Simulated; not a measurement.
## Simulated STM of Ni(331)

Wanted: filled- and empty-state images of Ni(331).

Program: an electronic-structure code. Level of theory: plane-wave DFT, PBE, built-in PAW, in the first sound run; inputs show where later runs differ. Results are calculated unless marked as measured.

Report form: the programs' logs are mostly left out.

## (1) Set-up

The cell holds 11 atoms: 11 Ni. Its edges and angles: a = 2.489 Å, b = 5.566 Å, c = 25.075 Å, α = 90.0°, β = 90.0°, γ = 102.9°. Vacuum lies along c.

## (2) Relaxing the slab

The structure is relaxed first, because levels and dipoles at a surface follow the positions of the outer atoms.

input.yaml reads:

```yaml
crystal:
  lattice:
    - [2.48901587, 0.0, 0.0]
    - [-1.24450793, 5.42468432, 0.0]
    - [0.0, 0.0, 25.0754338322]
  atoms:
    - { symbol: Ni, position: [0.05263158, 0.10526316, 0.3389771861], spin: 0.7 }
    - { symbol: Ni, position: [0.73684211, 0.47368421, 0.3711817489], spin: 0.7 }
    - { symbol: Ni, position: [0.42105263, 0.84210526, 0.4033863116], spin: 0.7 }
    - { symbol: Ni, position: [0.10526316, 0.21052632, 0.4355908744], spin: 0.7 }
    - { symbol: Ni, position: [0.78947368, 0.57894737, 0.4677954372], spin: 0.7 }
    - { symbol: Ni, position: [0.47368421, 0.94736842, 0.5], spin: 0.7 }
    - { symbol: Ni, position: [0.15789474, 0.31578947, 0.5322045628], spin: 0.7 }
    - { symbol: Ni, position: [0.84210526, 0.68421053, 0.5644091256], spin: 0.7 }
    - { symbol: Ni, position: [0.52631579, 0.05263158, 0.5966136884], spin: 0.7 }
    - { symbol: Ni, position: [0.21052632, 0.42105263, 0.6288182511], spin: 0.7 }
    - { symbol: Ni, position: [0.89473684, 0.78947368, 0.6610228139], spin: 0.7 }
magnetization:
  spin_polarized: true
kpoints:
  mp_grid: { grid: [11, 5, 1] }
hamiltonian:
  xc: pbe
scf:
  occupations: { method: fermi_dirac, width: 0.1 }
  convergence: { dr2_threshold: 1.0e-08 }
efield:
  axis: 3
  dipole_correction: true
  ramp_position: 0.97
  ramp_width: 0.06
relax:
  f_tol: 0.015
  max_steps: 90
  constraints: [{ sites: [0, 1, 2] }]
output:
  write_potential: true
  write_density: true
  volumetric_format: npy
```

Launch:

```console
$ dft run input.yaml --threads 4 --pin off --max-ram 12288MiB --backend cpu --events-out ev --progress --plain --runs-dir out
```

Elapsed: 9.8 min, on 4 threads of Arm Neoverse V1, shared host; peak memory 2.2 GiB; 39 min of CPU time.

Step by step:

| step | energy less that of the first step (eV) | largest force component (eV/Å) |
| --- | --- | --- |
| 1 | 0.0000 | 0.6660 |
| 2 | -0.0327 | 0.4113 |
| 3 | -0.0541 | 0.0545 |
| 4 | -0.0544 | 0.0070 |

The atoms that moved most (Å):

```csv
atom,dx,dy,dz,length
Ni11,0.001,-0.008,-0.128,0.128
Ni9,0.001,0.046,0.019,0.050
Ni4,0.000,0.013,-0.034,0.036
Ni10,0.001,0.015,-0.027,0.031
Ni7,0.000,0.000,-0.026,0.026
Ni8,0.001,0.013,-0.022,0.025
Ni5,0.001,0.020,-0.005,0.021
Ni6,0.001,0.018,-0.011,0.021
```

This step gave:

* energy at zero smearing: -64233.1064 eV
* total moment: 7.385 μB
* work function, upper face: 4.653 eV
* work function, lower face: 4.614 eV
* dipole along the normal: -0.002913 e·Å
* step between the vacuum levels: 0.03904 eV

Site moment by atom:

```csv
atom,site moment (μB)
Ni1,0.777
Ni2,0.747
Ni3,0.677
Ni4,0.707
Ni5,0.655
Ni6,0.677
Ni7,0.658
Ni8,0.707
Ni9,0.671
Ni10,0.744
Ni11,0.770
```

The relaxation took 4 steps and lowered the energy by 0.054 eV; the largest force on the free atoms ends at 0.0070 eV/Å.

The work function of the upper face is 4.65 eV.

## (3) Band densities for the images

This step: plane-wave DFT, PBE, built-in PAW; Tersoff-Hamann images.

In the Tersoff-Hamann model the current follows the density of the states between the Fermi level and the bias, at the tip's place. That density is a faint tail, so the mesh is dense, empty bands are added and converged tightly, and narrow windows give the spectrum.

input.yaml reads:

```yaml
crystal:
  lattice:
    - [2.48901587, -1.1e-09, 0.0]
    - [-1.2445079325, 5.4246843206, 0.0]
    - [0.0, 0.0, 25.0754338322]
  atoms:
    - { symbol: Ni, position: [0.05263158, 0.10526316, 0.3389771861], spin: 0.7 }
    - { symbol: Ni, position: [0.736842105, 0.47368421, 0.3711817489], spin: 0.7 }
    - { symbol: Ni, position: [0.42105263, 0.84210526, 0.4033863116], spin: 0.7 }
    - { symbol: Ni, position: [0.1066320742, 0.2129088443, 0.4342344316], spin: 0.7 }
    - { symbol: Ni, position: [0.7916135896, 0.5826762864, 0.467584354], spin: 0.7 }
    - { symbol: Ni, position: [0.4755807889, 0.9506664083, 0.4995734901], spin: 0.7 }
    - { symbol: Ni, position: [0.1581268949, 0.3158603524, 0.5311792738], spin: 0.7 }
    - { symbol: Ni, position: [0.8435856547, 0.686566347, 0.563549978], spin: 0.7 }
    - { symbol: Ni, position: [0.5310363098, 0.0611557065, 0.5973697197], spin: 0.7 }
    - { symbol: Ni, position: [0.2124205274, 0.4237552962, 0.6277359858], spin: 0.7 }
    - { symbol: Ni, position: [0.8945423047, 0.7880431054, 0.6559286478], spin: 0.7 }
magnetization:
  spin_polarized: true
kpoints:
  mp_grid: { grid: [24, 12, 1] }
hamiltonian:
  xc: pbe
scf:
  occupations: { method: fermi_dirac, width: 0.05 }
  convergence: { dr2_threshold: 1.0e-09 }
  n_extra_bands: 23
efield:
  axis: 3
  dipole_correction: true
  ramp_position: 0.97
  ramp_width: 0.06
output:
  band_densities:
    - { e_range: [-0.3, 0] }
    - { e_range: [-1.0, 0] }
    - { e_range: [-2.0, 0] }
    - { e_range: [0, 0.3] }
    - { e_range: [0, 1.0] }
    - { e_range: [0, 2.0] }
    - { e_range: [-2.0, -1.8] }
    - { e_range: [-1.8, -1.6] }
    - { e_range: [-1.6, -1.4] }
    - { e_range: [-1.4, -1.2] }
    - { e_range: [-1.2, -1.0] }
    - { e_range: [-1.0, -0.8] }
    - { e_range: [-0.8, -0.6] }
    - { e_range: [-0.6, -0.4] }
    - { e_range: [-0.4, -0.2] }
    - { e_range: [-0.2, 0.0] }
    - { e_range: [0.0, 0.2] }
    - { e_range: [0.2, 0.4] }
    - { e_range: [0.4, 0.6] }
    - { e_range: [0.6, 0.8] }
    - { e_range: [0.8, 1.0] }
    - { e_range: [1.0, 1.2] }
    - { e_range: [1.2, 1.4] }
    - { e_range: [1.4, 1.6] }
    - { e_range: [1.6, 1.8] }
    - { e_range: [1.8, 2.0] }
  band_residual_tolerance: 0.0001
  dos: { projected: true, e_range: [-5, 4] }
  write_potential: true
  write_density: true
  volumetric_format: npy
```

Wall time 20 min (4 threads); peak memory 10 GiB; 80 min of CPU time.

Numbers from this step:

```yaml
energy_at_zero_smearing: -64233.1007 eV
total_moment: 7.558 μB
work_function_upper_face: 4.643 eV
work_function_lower_face: 4.604 eV
dipole_along_the_normal: -0.002902 e·Å
decay_constant_at_minus_0p3_v: 1.176 Å⁻¹
decay_constant_at_minus_1_v: 1.209 Å⁻¹
decay_constant_at_minus_2_v: 1.247 Å⁻¹
decay_constant_at_plus_0p3_v: 1.132 Å⁻¹
decay_constant_at_plus_1_v: 1.083 Å⁻¹
decay_constant_at_plus_2_v: 1.006 Å⁻¹
step_between_the_vacuum_levels: 0.03889 eV
```

Tip height over the top atom over a1 and a2. Constant current at the density 8.885e-07 e/Å^3, sample bias +0.3 V.

Ten even steps from '0' (4.80 Å) to '9' (5.13 Å):
```
888888888888888888
999999999999999999
999999999999999999
999999999999999999
999999999999999999
999999999999999999
888888888888888888
777777777777777777
666666666666666666
444444444444444444
333333333333333333
111111111111111111
000000000000000000
000000000000000000
000000000000000000
111111110000000111
222222222222222222
333333333333333333
555555555555555555
666666666666666666
```
Columns: a1 from 0 to 0.944; rows upwards: a2 from 0 to 0.95.

Tip height over the top atom over a1 and a2. Constant current at the density 1.851e-04 e/Å^3, sample bias -1 V.

Values in Å, 12 rows by 16 columns, each cell a mean:
```
3.10 3.10 3.09 3.09 3.09 3.09 3.08 3.08 3.08 3.08 3.09 3.09 3.09 3.09 3.10 3.10
3.17 3.17 3.17 3.17 3.16 3.16 3.16 3.16 3.16 3.16 3.17 3.17 3.17 3.17 3.17 3.17
3.20 3.20 3.20 3.19 3.19 3.19 3.19 3.19 3.19 3.19 3.20 3.20 3.20 3.20 3.20 3.20
3.18 3.17 3.17 3.17 3.17 3.16 3.16 3.17 3.17 3.17 3.17 3.18 3.18 3.18 3.18 3.18
3.10 3.10 3.10 3.10 3.09 3.09 3.09 3.10 3.10 3.10 3.10 3.11 3.11 3.11 3.11 3.11
3.00 2.99 2.99 2.99 2.99 2.99 2.99 2.99 2.99 3.00 3.00 3.00 3.00 3.00 3.00 3.00
2.85 2.85 2.85 2.85 2.85 2.85 2.85 2.85 2.85 2.85 2.85 2.85 2.85 2.85 2.85 2.85
2.73 2.73 2.73 2.73 2.73 2.73 2.73 2.73 2.72 2.72 2.72 2.72 2.72 2.72 2.73 2.73
2.65 2.65 2.65 2.65 2.65 2.65 2.64 2.64 2.64 2.63 2.63 2.63 2.63 2.64 2.64 2.65
2.67 2.67 2.67 2.67 2.67 2.66 2.66 2.65 2.65 2.65 2.65 2.65 2.65 2.66 2.66 2.67
2.80 2.80 2.80 2.80 2.79 2.79 2.78 2.78 2.78 2.78 2.78 2.78 2.78 2.79 2.79 2.80
2.95 2.95 2.95 2.95 2.95 2.94 2.94 2.94 2.94 2.94 2.94 2.94 2.94 2.95 2.95 2.95
```
Columns: a1 from 0 to 0.944; rows upwards: a2 from 0 to 0.95.

Tip height over the top atom over a1 and a2. Constant current at the density 1.803e-04 e/Å^3, sample bias -1 V, tip polarisation 0.4 along the up spin.

Values in Å, 12 rows by 16 columns, each cell a mean:
```
3.11 3.11 3.11 3.10 3.10 3.10 3.09 3.09 3.09 3.09 3.10 3.10 3.11 3.11 3.11 3.11
3.19 3.18 3.18 3.18 3.17 3.17 3.17 3.17 3.17 3.17 3.17 3.18 3.18 3.19 3.19 3.19
3.21 3.21 3.20 3.20 3.20 3.19 3.19 3.19 3.20 3.20 3.20 3.21 3.21 3.21 3.21 3.21
3.18 3.17 3.17 3.16 3.16 3.16 3.16 3.16 3.17 3.17 3.17 3.18 3.18 3.18 3.18 3.18
3.10 3.09 3.09 3.08 3.08 3.08 3.08 3.09 3.09 3.09 3.10 3.10 3.10 3.10 3.10 3.10
2.98 2.98 2.97 2.97 2.97 2.97 2.97 2.98 2.98 2.98 2.98 2.99 2.99 2.99 2.98 2.98
2.83 2.83 2.82 2.82 2.82 2.82 2.83 2.83 2.83 2.83 2.83 2.83 2.83 2.83 2.83 2.83
2.71 2.71 2.71 2.71 2.71 2.71 2.70 2.70 2.70 2.70 2.70 2.70 2.70 2.70 2.70 2.70
2.63 2.64 2.64 2.64 2.63 2.63 2.63 2.62 2.62 2.62 2.61 2.62 2.62 2.62 2.63 2.63
2.67 2.67 2.67 2.67 2.67 2.66 2.66 2.65 2.65 2.65 2.65 2.65 2.65 2.66 2.66 2.67
2.81 2.81 2.81 2.81 2.80 2.80 2.79 2.79 2.78 2.78 2.78 2.79 2.79 2.80 2.80 2.81
2.97 2.97 2.97 2.96 2.96 2.95 2.95 2.95 2.94 2.95 2.95 2.95 2.96 2.96 2.97 2.97
```
Columns: a1 from 0 to 0.944; rows upwards: a2 from 0 to 0.95.

Tip height over the top atom over a1 and a2. Constant current at the density 2.813e-04 e/Å^3, sample bias -2 V.

Values in Å, 12 rows by 16 columns, each cell a mean:
```
3.08 3.08 3.08 3.08 3.08 3.08 3.08 3.08 3.08 3.08 3.08 3.08 3.08 3.08 3.08 3.08
3.16 3.16 3.16 3.16 3.16 3.16 3.16 3.16 3.16 3.16 3.16 3.16 3.16 3.16 3.16 3.16
3.19 3.19 3.19 3.19 3.19 3.19 3.19 3.19 3.19 3.19 3.19 3.19 3.19 3.19 3.19 3.19
3.16 3.16 3.16 3.16 3.16 3.16 3.16 3.16 3.16 3.16 3.16 3.16 3.16 3.16 3.16 3.16
3.10 3.10 3.10 3.10 3.10 3.10 3.10 3.10 3.10 3.10 3.10 3.10 3.10 3.10 3.10 3.10
3.00 3.00 3.00 3.00 3.00 3.00 3.00 3.00 3.00 3.00 3.00 3.00 3.00 3.00 3.00 3.00
2.87 2.87 2.87 2.87 2.87 2.87 2.87 2.87 2.87 2.87 2.87 2.87 2.87 2.87 2.87 2.87
2.75 2.76 2.76 2.76 2.76 2.75 2.75 2.75 2.75 2.75 2.75 2.75 2.75 2.75 2.75 2.75
2.67 2.68 2.68 2.68 2.67 2.67 2.67 2.67 2.67 2.67 2.67 2.67 2.67 2.67 2.67 2.67
2.69 2.69 2.69 2.69 2.69 2.68 2.68 2.68 2.68 2.68 2.68 2.68 2.68 2.68 2.68 2.69
2.80 2.80 2.80 2.80 2.80 2.80 2.80 2.79 2.79 2.79 2.79 2.79 2.80 2.80 2.80 2.80
2.94 2.94 2.94 2.94 2.94 2.94 2.94 2.94 2.94 2.94 2.94 2.94 2.94 2.94 2.94 2.94
```
Columns: a1 from 0 to 0.944; rows upwards: a2 from 0 to 0.95.

Density over a1 and a2. Constant height 5 Å over the top atom, sample bias +1 V, tip polarisation 0.4 along the up spin.

Ten even steps from '0' (2.53 × 1e-6 e/Å³) to '9' (5.36 × 1e-6 e/Å³):
```
666666666666666666
777777777777777777
888888888888888888
999999999999999999
999999999999999999
999999999999999999
899988888888888888
777777777777777777
666666666666666666
444444444444444444
333333333333333333
222222222222222222
000000000000000000
000000000000000000
000000000000000000
000000000000000000
000000000000000000
111111111111111111
333333333333333333
444444444444444444
```
Columns: a1 from 0 to 0.944; rows upwards: a2 from 0 to 0.95.

The local density of states 4 A over the top atom by energy, zero at the Fermi level; values in e/(Å³ eV):

```csv
energy (eV),mean over the cell,over Ni (atom 11)
-1.90,3.0e-6,3.5e-6
-1.70,5.8e-6,7.6e-6
-1.50,5.1e-6,6.6e-6
-1.30,9.0e-6,1.2e-5
-1.10,1.0e-5,1.6e-5
-0.90,1.5e-5,2.2e-5
-0.70,1.3e-5,1.9e-5
-0.50,1.8e-5,2.7e-5
-0.30,2.3e-5,3.5e-5
-0.10,1.4e-5,2.0e-5
0.10,2.4e-5,3.8e-5
0.30,3.1e-5,4.6e-5
0.50,2.4e-5,3.4e-5
0.70,2.2e-5,3.1e-5
0.90,6.6e-5,9.8e-5
1.10,7.4e-5,1.0e-4
1.30,1.1e-4,1.6e-4
1.50,6.6e-5,9.3e-5
1.70,8.0e-5,1.1e-4
1.90,6.9e-5,1.1e-4
```

The spin polarisation of the vacuum states at 4 A by energy, zero at the Fermi level:

```
energy (eV)  mean over the cell  over Ni (atom 11)
      -1.90               0.131              0.166
      -1.70               0.337              0.411
      -1.50               0.318              0.387
      -1.30               0.352              0.423
      -1.10               0.170              0.267
      -0.90             0.00231              0.152
      -0.70              -0.196            -0.0309
      -0.50              0.0849              0.141
      -0.30             -0.0221            -0.0803
      -0.10              -0.110             -0.143
       0.10              -0.384             -0.445
       0.30              -0.410             -0.444
       0.50              -0.397             -0.379
       0.70              0.0762             0.0779
       0.90               0.642              0.658
       1.10              0.0842             0.0508
       1.30              -0.238             -0.243
       1.50              -0.429             -0.481
       1.70              -0.110            -0.0974
       1.90             -0.0341             0.0720
```

States from -1 to 0 eV. Table of planar mean of the window's density by height over the top atom:

```csv
height over the top atom (Å),planar mean of the window's density (e/Å³)
1.50,0.00623
1.75,0.00351
2.00,0.00195
2.25,0.00108
2.50,6.0e-4
2.75,3.3e-4
3.00,1.9e-4
3.25,1.0e-4
3.50,5.6e-5
3.75,3.1e-5
4.00,1.7e-5
4.25,9.2e-6
4.50,5.0e-6
4.75,2.7e-6
5.00,1.5e-6
5.25,8.0e-7
5.50,4.4e-7
5.75,2.4e-7
6.00,1.3e-7
6.25,7.0e-8
6.50,3.8e-8
6.75,2.1e-8
7.00,1.1e-8
```

Projected DOS per atom over height of the atomic layer and energy from the Fermi level. Layers: Ni Ni Ni Ni Ni Ni Ni Ni Ni Ni Ni from below.

Ten even steps from '_' (0.11 states/eV) to '@' (3.96 states/eV), each cell a mean:
```
______________________
______________________
______________________
______________________
______________________
______________________
______________________
______________________
..........__..........
++++====--============
++==------::------==++
@@%%####%%%%%%####%%@@
@@%%****++++++****##@@
%%##**************####
****++==++++++++++****
++************++**++++
--==++==========++====
::--==============----
..::--==------==--::..
....::==--------::::..
__....::::::::::....__
________......________
```
Columns: height of the atomic layer (Å) from 8.5 to 16.4 (not evenly spaced); rows upwards: energy from the Fermi level (eV) from -4.97 to 3.92.

Site moment by atom:

```
atom  site moment (μB)
 Ni1             0.778
 Ni2             0.761
 Ni3             0.699
 Ni4             0.728
 Ni5             0.674
 Ni6             0.708
 Ni7             0.680
 Ni8             0.726
 Ni9             0.692
Ni10             0.758
Ni11             0.771
```

Spin density in the cb plane at fractional x = 0.107, with atoms of Ni within 0.2 Å of it.

Ten even steps from '0' (0.0 e/Å³) to '9' (2.2 e/Å³), each cell a mean:
```
00000000000000000000000000000000000000000000
00000000000000000000000000000000000000000000
00000000000000000000000000000011000000000000
00000000000000000000000000000000000000000000
00000000000000000000000000000000000000000000
00000000000000000000000000000000000000000000
00000000000000000000000000000000000000000000
00000000000000000000000000002200000000000000
00000000000000000000000000005400000000000000
00000000000000000000036100002100000000000000
00000000000000131000046100000000000000000000
00000000000000494000011000000000000000000000
00000001550000241000000000000000000000000000
00000001661000000000000000000000000000000000
00000000110000000000000000000000000000000000
```
Columns run along c (16.0 Å, from fractional 0.22 to 0.86 of the cell), rows up along b (5.6 Å). Atoms in or near the plane, at fractional coordinates: Ni at (0.34, 0.11), Ni at (0.43, 0.21), Ni at (0.53, 0.32).

Band density in the cb plane at fractional x = 0.107, with atoms of Ni within 0.2 Å of it.

Ten steps, logarithmic in the rise over the least value, from '0' (0.0 Å⁻³) to '9' (1.2 Å⁻³), each cell a mean:
```
00000012221000000001110000000122210000000000
00000001100012100001100010001344310000000000
00000000000123210000001121001455320000000000
00000000000112100110001333101344310000000000
00000000000011001221001343100122110000000000
00000000011100001221001221000000000000000000
00000000111110001221000000012211000000000000
00000000011210000100011100146642100000000000
00000000001100000000245310268852100000000000
00000000000001232101478620146642100000000000
00000012221002685211488620012321000000000000
00000124663103797311255310000110000000000000
00000136996202686200112100000000000000000000
00000137996201243100000000100000000000000000
00000124664100010000000000110001100000000000
```
Columns run along c (16.0 Å, from fractional 0.22 to 0.86 of the cell), rows up along b (5.6 Å). Atoms in or near the plane, at fractional coordinates: Ni at (0.34, 0.11), Ni at (0.43, 0.21), Ni at (0.53, 0.32).

[end of part 1 of 2]

[Logs are printed without paths, hosts, clocks, repeated set-up lines and the standing remarks that a program may print on its own settings, such as how far it seeks lower states.]

[Hosts, paths, dates, database ids (printed as entryN), source tags and the programs' standing remarks are cut or masked in the printed files.]
